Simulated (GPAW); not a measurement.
# Screening of a field by 2H-WSSe monolayer

Aim: the dipole that a field along the normal induces in 2H-WSSe monolayer.

Program: GPAW 26.7.0. Level of theory: GPAW, PAW setups; layer in a repeated cell with vacuum, relaxation of atoms and in-plane cell, in the first sound run; inputs show where later runs differ. Results are calculated unless marked as measured.

This is a report of a sequence of runs, with most program output left out.

## (1) Set-up

The cell holds 3 atoms: 1 Se, 1 W and 1 S. Cell: a = 3.250 Å, b = 3.250 Å, c = 19.605 Å, α = 90.0°, β = 90.0°, γ = 120.0°. Vacuum lies along c.

Coordinates:

```cif
data_structure
_symmetry_space_group_name_H-M 'P 1'
_symmetry_Int_Tables_number 1
_cell_length_a 3.2500
_cell_length_b 3.2500
_cell_length_c 19.6048
_cell_angle_alpha 90.000
_cell_angle_beta 90.000
_cell_angle_gamma 120.000
_cell_volume 179.33
loop_
_atom_site_label
_atom_site_type_symbol
_atom_site_fract_x
_atom_site_fract_y
_atom_site_fract_z
_atom_site_occupancy
Se1 Se 0.33333 0.66667 0.40806 1
W2 W 0.00000 0.00000 0.50553 1
S3 S 0.33333 0.66667 0.59194 1
```

## (2) Relaxing the atoms

The atoms are relaxed first, since the surface dipole, and with it the work function, follows the positions of the outer layers.

run.py reads:

```python
import json
import numpy as np
from ase import Atoms
from ase.filters import FrechetCellFilter
from ase.optimize import BFGS
from gpaw import GPAW, PW

slab = Atoms(
    ['Se', 'W', 'S'],
    positions=[
        [-0.00000, 1.87639, 8.00000],
        [0.00000, 0.00000, 9.91072],
        [-0.00000, 1.87639, 11.60481]],
    cell=[[3.25, 0.0, 0.0], [-1.625, 2.81458, 0.0], [0.0, 0.0, 19.6048]],
    pbc=[True, True, True])

slab.calc = GPAW(mode=PW(600), xc='PBE', kpts={'size': (12, 12, 1), 'gamma': True},
                 occupations={'name': 'fermi-dirac', 'width': 0.05}, nbands='160%',
                 convergence={'density': 1e-05}, maxiter=200,
                 symmetry={'tolerance': 1e-3}, txt='slab.txt')
result = {}
# The in-plane cell is free; stress needs a cell that repeats along all three vectors
path = []
opt = BFGS(FrechetCellFilter(slab, mask=[1, 1, 0, 0, 0, 1]), maxstep=0.2)
opt.attach(lambda: path.append((slab.get_potential_energy(), slab.positions.tolist(), slab.get_forces().tolist())))
result['relaxed'] = bool(opt.run(fmax=0.02, steps=45))
result['path'] = path
result['cell'] = slab.cell.tolist()
print('in-plane lattice', slab.cell.cellpar().round(4)[[0, 1, 5]])
energy = slab.get_potential_energy()
fermi = slab.calc.get_fermi_level()
v = slab.calc.get_electrostatic_potential().mean((0, 1)) - fermi
n = slab.calc.get_pseudo_density().mean((0, 1))
L = slab.cell[2, 2]
z = np.arange(len(v)) * L / len(v)
low, high = slab.positions[:, 2].min(), slab.positions[:, 2].max()
below, above = np.interp([low - 5.8, high + 5.8], z, v)
slopes = [np.interp(x, z, np.gradient(v, z)) for x in (low - 5.8, high + 5.8)]
eps = np.array([[slab.calc.get_eigenvalues(k, s) for k in range(len(slab.calc.get_ibz_k_points()))]
                for s in range(slab.calc.get_number_of_spins())]) - fermi
top, bottom = eps[eps < 0].max(), eps[eps > 0].min()
dipole = slab.get_dipole_moment()[2]
print(f'energy {energy:.4f} eV, Fermi level {fermi:.4f} eV, dipole {dipole:.5f} e A')
print(f'potential 5.8 A off the faces, from the Fermi level: lower {below:.4f} eV, upper {above:.4f} eV')
print(f'slope of the potential there: lower {slopes[0]:.5f}, upper {slopes[1]:.5f} eV/A')
print(f'nearest levels on the mesh: {top:.4f} and {bottom:.4f} eV')
print('magnetic moment', round(slab.get_magnetic_moment(), 3))
result.update(energy=energy, fermi=fermi, dipole=dipole, below=below, above=above, slopes=slopes, edges=[top, bottom],
              z=z.tolist(), v=v.tolist(), n=n.tolist(), positions=slab.positions.tolist(),
              forces=slab.get_forces(apply_constraint=False).tolist(), moments=slab.get_magnetic_moments().tolist())
json.dump(result, open('result.json', 'w'))
```

Launch:

```console
$ OMP_NUM_THREADS=1 OPENBLAS_NUM_THREADS=1 python run.py
```

Wall time 5.6 min (1 thread of Arm Neoverse V1, shared host); peak memory 0.35 GiB.

Numbers from this step:

```yaml
dipole_along_the_normal: -0.05067 e·Å
levels_nearest_the_fermi_level_on_the_mesh: -0.8524, 0.8453 eV from the Fermi level
```

Electrostatic potential energy of an electron (without an applied field's), less the Fermi level, planar mean against z:

| z (Å) | electrostatic potential energy of an electron (without an applied field's), less the Fermi level, planar mean (eV) |
| --- | --- |
| 0.0 | 4.57 |
| 0.5 | 4.55 |
| 1.0 | 4.52 |
| 1.5 | 4.50 |
| 2.0 | 4.47 |
| 2.5 | 4.45 |
| 3.0 | 4.42 |
| 3.5 | 4.40 |
| 4.0 | 4.37 |
| 4.5 | 4.34 |
| 5.0 | 4.31 |
| 5.5 | 4.27 |
| 6.0 | 4.19 |
| 6.5 | 3.89 |
| 7.0 | 2.63 |
| 7.5 | -2.82 |
| 8.0 | -18.6 |
| 8.5 | -14.7 |
| 9.0 | -6.10 |
| 9.5 | -15.5 |
| 10.0 | -22.5 |
| 10.5 | -10.2 |
| 11.0 | -9.44 |
| 11.5 | -17.9 |
| 12.0 | -3.00 |
| 12.5 | 3.21 |
| 13.0 | 4.55 |
| 13.5 | 4.81 |
| 14.0 | 4.84 |
| 14.5 | 4.83 |
| 15.0 | 4.81 |
| 15.5 | 4.78 |
| 16.0 | 4.76 |
| 16.5 | 4.73 |
| 17.0 | 4.71 |
| 17.5 | 4.68 |
| 18.0 | 4.66 |
| 18.5 | 4.63 |
| 19.0 | 4.61 |
| 19.5 | 4.58 |

Table of pseudo valence density, planar mean by z:

z (Å), pseudo valence density, planar mean (e/Å³) and a bar:
```
      4.5       0.00 
      5.0       0.00 
      5.5       0.00 
      6.0       0.00 
      6.5       0.02 
      7.0       0.08 ##
      7.5       0.28 ######
      8.0       0.30 #######
      8.5       0.43 #########
      9.0       0.45 ##########
      9.5       0.83 ##################
     10.0       1.37 ##############################
     10.5       0.58 #############
     11.0       0.51 ###########
     11.5       0.39 ########
     12.0       0.31 #######
     12.5       0.10 ##
     13.0       0.02 
     13.5       0.00 
     14.0       0.00 
     14.5       0.00 
     15.0       0.00
```

The relaxation lowered the energy of the cell by 0.481 eV (energies extrapolated to zero smearing; the optimiser's log prints free energies). The largest force left on a free atom is 0.0032 eV/Å.

## (3) The slab's potential

With the geometry fixed, the planar mean of the potential gives the vacuum level on each side.

This step: GPAW, PAW setups; slab in vacuum (GPAW 26.7.0).

The cell differs from the one that the last finished run ended in (c 19.605 → 19.252 Å).

Edit run.py of step 2 so:

```diff
@@ -3,4 +3,2 @@
 from ase import Atoms
-from ase.filters import FrechetCellFilter
-from ase.optimize import BFGS
 from gpaw import GPAW, PW
@@ -10,21 +8,14 @@
     positions=[
-        [-0.00000, 1.87639, 8.00000],
-        [0.00000, 0.00000, 9.91072],
-        [-0.00000, 1.87639, 11.60481]],
-    cell=[[3.25, 0.0, 0.0], [-1.625, 2.81458, 0.0], [0.0, 0.0, 19.6048]],
-    pbc=[True, True, True])
+        [-0.00000, 1.87729, 8.00000],
+        [0.00000, 0.00000, 9.71354],
+        [-0.00000, 1.87729, 11.25149]],
+    cell=[[3.25156, 0.0, 0.0], [-1.62578, 2.81593, 0.0], [0.0, 0.0, 19.2515]],
+    pbc=[True, True, False])
 
-slab.calc = GPAW(mode=PW(600), xc='PBE', kpts={'size': (12, 12, 1), 'gamma': True},
+slab.calc = GPAW(mode=PW(400), xc='PBE', kpts={'size': (12, 12, 1), 'gamma': True},
                  occupations={'name': 'fermi-dirac', 'width': 0.05}, nbands='160%',
                  convergence={'density': 1e-05}, maxiter=200,
+                 poissonsolver={'dipolelayer': 'xy'},
                  symmetry={'tolerance': 1e-3}, txt='slab.txt')
 result = {}
-# The in-plane cell is free; stress needs a cell that repeats along all three vectors
-path = []
-opt = BFGS(FrechetCellFilter(slab, mask=[1, 1, 0, 0, 0, 1]), maxstep=0.2)
-opt.attach(lambda: path.append((slab.get_potential_energy(), slab.positions.tolist(), slab.get_forces().tolist())))
-result['relaxed'] = bool(opt.run(fmax=0.02, steps=45))
-result['path'] = path
-result['cell'] = slab.cell.tolist()
-print('in-plane lattice', slab.cell.cellpar().round(4)[[0, 1, 5]])
 energy = slab.get_potential_energy()
```

Elapsed: 26 s, on 1 thread; peak memory 0.19 GiB.

This step gave:

| Quantity | Value |
| --- | --- |
| dipole along the normal | -0.03687 e·Å |
| levels nearest the Fermi level on the mesh | -0.8537, 0.8447 eV from the Fermi level |
| upper work function | 4.944 eV |
| lower work function | 4.213 eV |
| upper ionisation energy | 5.798 eV |

The electrostatic potential energy of an electron (without an applied field's), less the Fermi level, planar mean by z:

| z (Å) | electrostatic potential energy of an electron (without an applied field's), less the Fermi level, planar mean (eV) |
| --- | --- |
| 0.0 | 4.58 |
| 0.5 | 4.21 |
| 1.0 | 4.21 |
| 1.5 | 4.21 |
| 2.0 | 4.21 |
| 2.5 | 4.21 |
| 3.0 | 4.21 |
| 3.5 | 4.21 |
| 4.0 | 4.21 |
| 4.5 | 4.21 |
| 5.0 | 4.21 |
| 5.5 | 4.18 |
| 6.0 | 4.07 |
| 6.5 | 3.59 |
| 7.0 | 1.41 |
| 7.5 | -7.41 |
| 8.0 | -21.9 |
| 8.5 | -9.44 |
| 9.0 | -7.81 |
| 9.5 | -20.5 |
| 10.0 | -18.7 |
| 10.5 | -7.51 |
| 11.0 | -14.1 |
| 11.5 | -12.8 |
| 12.0 | 0.324 |
| 12.5 | 3.98 |
| 13.0 | 4.74 |
| 13.5 | 4.90 |
| 14.0 | 4.93 |
| 14.5 | 4.94 |
| 15.0 | 4.94 |
| 15.5 | 4.94 |
| 16.0 | 4.94 |
| 16.5 | 4.94 |
| 17.0 | 4.94 |
| 17.5 | 4.94 |
| 18.0 | 4.94 |
| 18.5 | 4.94 |
| 19.0 | 4.83 |

The pseudo valence density, planar mean by z:

z (Å), pseudo valence density, planar mean (e/Å³) and a bar from the least value:
```
     0.00       0.00 
     0.64       0.00 
     1.28       0.00 
     1.93       0.00 
     2.57       0.00 
     3.21       0.00 
     3.85       0.00 
     4.49       0.00 
     5.35       0.00 
     5.99       0.01 
     6.63       0.05 #
     7.27       0.26 ######
     7.91       0.24 #####
     8.56       0.48 ###########
     9.20       0.63 ##############
     9.84       1.36 ##############################
    10.48       0.51 ###########
    11.12       0.44 ##########
    11.76       0.34 ########
    12.41       0.07 ##
    13.05       0.01 
    13.69       0.00 
    14.55       0.00 
    15.19       0.00 
    15.83       0.00 
    16.47       0.00 
    17.11       0.00 
    17.75       0.00 
    18.40       0.00 
    19.04       0.00
```

The layer is gapped, so the Fermi level lies somewhere inside the gap, set by smearing and numerics, and these work functions are no property of the material; the band edges below the vacuum level are. The potential is flat to 3.9e-5 eV/Å where it is read, so the vacuum is wide enough.

## (4) In a field

A uniform field along the normal polarises the slab; the atoms stay fixed, so this is the electronic response alone.

Edit run.py of step 3 so:

```diff
@@ -4,2 +4,3 @@
 from gpaw import GPAW, PW
+from gpaw.external import ConstantElectricField
 
@@ -18,2 +19,3 @@
                  poissonsolver={'dipolelayer': 'xy'},
+                 external=ConstantElectricField(-0.2, [0, 0, 1]),
                  symmetry={'tolerance': 1e-3}, txt='slab.txt')
```

Elapsed: 1.7 min, on 1 thread; peak memory 0.32 GiB.

Numbers from this step:

* dipole along the normal: -0.09097 e·Å
* levels nearest the Fermi level on the mesh: -0.8494, 0.8472 eV from the Fermi level
* potential below the slab, the applied field's own ramp left out: 3.670 eV from the Fermi level
* potential above the slab, the applied field's own ramp left out: 5.468 eV from the Fermi level

Table of electrostatic potential energy of an electron (without an applied field's), less the Fermi level, planar mean by z:

z (Å), electrostatic potential energy of an electron (without an applied field's), less the Fermi level, planar mean (eV) and a bar from the least value:
```
      0.0        4.6 #############################
      0.5        3.7 ############################
      1.0        3.7 ############################
      1.5        3.7 ############################
      2.0        3.7 ############################
      2.5        3.7 ############################
      3.0        3.7 ############################
      3.5        3.7 ############################
      4.0        3.7 ############################
      4.5        3.7 ############################
      5.0        3.7 ############################
      5.5        3.6 ############################
      6.0        3.5 ############################
      6.5        3.1 ###########################
      7.0        0.9 #########################
      7.5       -7.8 ################
      8.0      -22.2 
      8.5       -9.7 ##############
      9.0       -7.9 ###############
      9.5      -20.6 ##
     10.0      -18.6 ####
     10.5       -7.3 ################
     11.0      -13.8 #########
     11.5      -12.4 ###########
     12.0        0.8 #########################
     12.5        4.5 #############################
     13.0        5.3 ##############################
     13.5        5.4 ##############################
     14.0        5.5 ##############################
     14.5        5.5 ##############################
     15.0        5.5 ##############################
     15.5        5.5 ##############################
     16.0        5.5 ##############################
     16.5        5.5 ##############################
     17.0        5.5 ##############################
     17.5        5.5 ##############################
     18.0        5.5 ##############################
     18.5        5.5 ##############################
     19.0        5.2 ##############################
```

The dipole is now -0.0910 e Å, against -0.037 in the run without a field.

## (5) In a field

Edit run.py of step 4 so:

```diff
@@ -19,3 +19,3 @@
                  poissonsolver={'dipolelayer': 'xy'},
-                 external=ConstantElectricField(-0.2, [0, 0, 1]),
+                 external=ConstantElectricField(-0.1, [0, 0, 1]),
                  symmetry={'tolerance': 1e-3}, txt='slab.txt')
```

Wall time 1.7 min (1 thread); peak memory 0.32 GiB.

Numbers from this step:

| Property | Result |
| --- | --- |
| dipole along the normal | -0.06398 e·Å |
| levels nearest the Fermi level on the mesh | -0.8503, 0.8472 eV from the Fermi level |
| potential below the slab, the applied field's own ramp left out | 3.942 eV from the Fermi level |
| potential above the slab, the applied field's own ramp left out | 5.206 eV from the Fermi level |

The electrostatic potential energy of an electron (without an applied field's), less the Fermi level, planar mean by z:

| z (Å) | electrostatic potential energy of an electron (without an applied field's), less the Fermi level, planar mean (eV) |
| --- | --- |
| 0.0 | 4.57 |
| 0.5 | 3.94 |
| 1.0 | 3.94 |
| 1.5 | 3.94 |
| 2.0 | 3.94 |
| 2.5 | 3.94 |
| 3.0 | 3.94 |
| 3.5 | 3.94 |
| 4.0 | 3.94 |
| 4.5 | 3.94 |
| 5.0 | 3.94 |
| 5.5 | 3.91 |
| 6.0 | 3.81 |
| 6.5 | 3.34 |
| 7.0 | 1.17 |
| 7.5 | -7.60 |
| 8.0 | -22.0 |
| 8.5 | -9.54 |
| 9.0 | -7.87 |
| 9.5 | -20.5 |
| 10.0 | -18.6 |
| 10.5 | -7.43 |
| 11.0 | -14.0 |
| 11.5 | -12.6 |
| 12.0 | 0.542 |
| 12.5 | 4.22 |
| 13.0 | 5.00 |
| 13.5 | 5.16 |
| 14.0 | 5.20 |
| 14.5 | 5.20 |
| 15.0 | 5.21 |
| 15.5 | 5.21 |
| 16.0 | 5.21 |
| 16.5 | 5.21 |
| 17.0 | 5.21 |
| 17.5 | 5.21 |
| 18.0 | 5.21 |
| 18.5 | 5.21 |
| 19.0 | 5.01 |

The dipole is now -0.0640 e Å, against -0.037 in the run without a field.

## (6) In a field

Edit run.py of step 5 so:

```diff
@@ -19,3 +19,3 @@
                  poissonsolver={'dipolelayer': 'xy'},
-                 external=ConstantElectricField(-0.1, [0, 0, 1]),
+                 external=ConstantElectricField(-0.05, [0, 0, 1]),
                  symmetry={'tolerance': 1e-3}, txt='slab.txt')
```

Elapsed: 1.7 min, on 1 thread; peak memory 0.32 GiB.

Electrostatic potential energy of an electron (without an applied field's), less the Fermi level, planar mean against z:

z (Å), electrostatic potential energy of an electron (without an applied field's), less the Fermi level, planar mean (eV) and a bar from the least value:
```
      0.0        4.6 #############################
      0.5        4.1 #############################
      1.0        4.1 #############################
      1.5        4.1 #############################
      2.0        4.1 #############################
      2.5        4.1 #############################
      3.0        4.1 #############################
      3.5        4.1 #############################
      4.0        4.1 #############################
      4.5        4.1 #############################
      5.0        4.1 #############################
      5.5        4.0 #############################
      6.0        3.9 #############################
      6.5        3.5 ############################
      7.0        1.3 ##########################
      7.5       -7.5 ################
      8.0      -22.0 
      8.5       -9.5 ##############
      9.0       -7.8 ################
      9.5      -20.5 ##
     10.0      -18.7 ####
     10.5       -7.5 ################
     11.0      -14.0 #########
     11.5      -12.7 ##########
     12.0        0.4 #########################
     12.5        4.1 #############################
     13.0        4.9 ##############################
     13.5        5.0 ##############################
     14.0        5.1 ##############################
     14.5        5.1 ##############################
     15.0        5.1 ##############################
     15.5        5.1 ##############################
     16.0        5.1 ##############################
     16.5        5.1 ##############################
     17.0        5.1 ##############################
     17.5        5.1 ##############################
     18.0        5.1 ##############################
     18.5        5.1 ##############################
     19.0        4.9 ##############################
```

## (7) Field on

Edit run.py of step 6 so:

```diff
@@ -19,3 +19,3 @@
                  poissonsolver={'dipolelayer': 'xy'},
-                 external=ConstantElectricField(-0.05, [0, 0, 1]),
+                 external=ConstantElectricField(0.05, [0, 0, 1]),
                  symmetry={'tolerance': 1e-3}, txt='slab.txt')
```

Elapsed: 1.7 min, on 1 thread; peak memory 0.32 GiB.

The electrostatic potential energy of an electron (without an applied field's), less the Fermi level, planar mean by z:

z (Å), electrostatic potential energy of an electron (without an applied field's), less the Fermi level, planar mean (eV) and a bar from the least value:
```
        0        4.6 ##############################
        1        4.4 #############################
        2        4.4 #############################
        3        4.4 #############################
        4        4.4 #############################
        5        4.3 #############################
        6        4.2 #############################
        7        1.5 ##########################
        8      -21.8 
        9       -7.8 ################
       10      -18.7 ####
       11      -14.2 #########
       12        0.2 #########################
       13        4.6 ##############################
       14        4.8 ##############################
       15        4.8 ##############################
       16        4.8 ##############################
       17        4.8 ##############################
       18        4.8 ##############################
       19        4.7 ##############################
```

(Part 1 of 2 ends here.)

[Logs are printed without paths, hosts, clocks, repeated set-up lines and the standing remarks that a program may print on its own settings, such as how far it seeks lower states.]

[Hosts, paths, dates, database ids (printed as entryN), source tags and the programs' standing remarks are cut or masked in the printed files.]
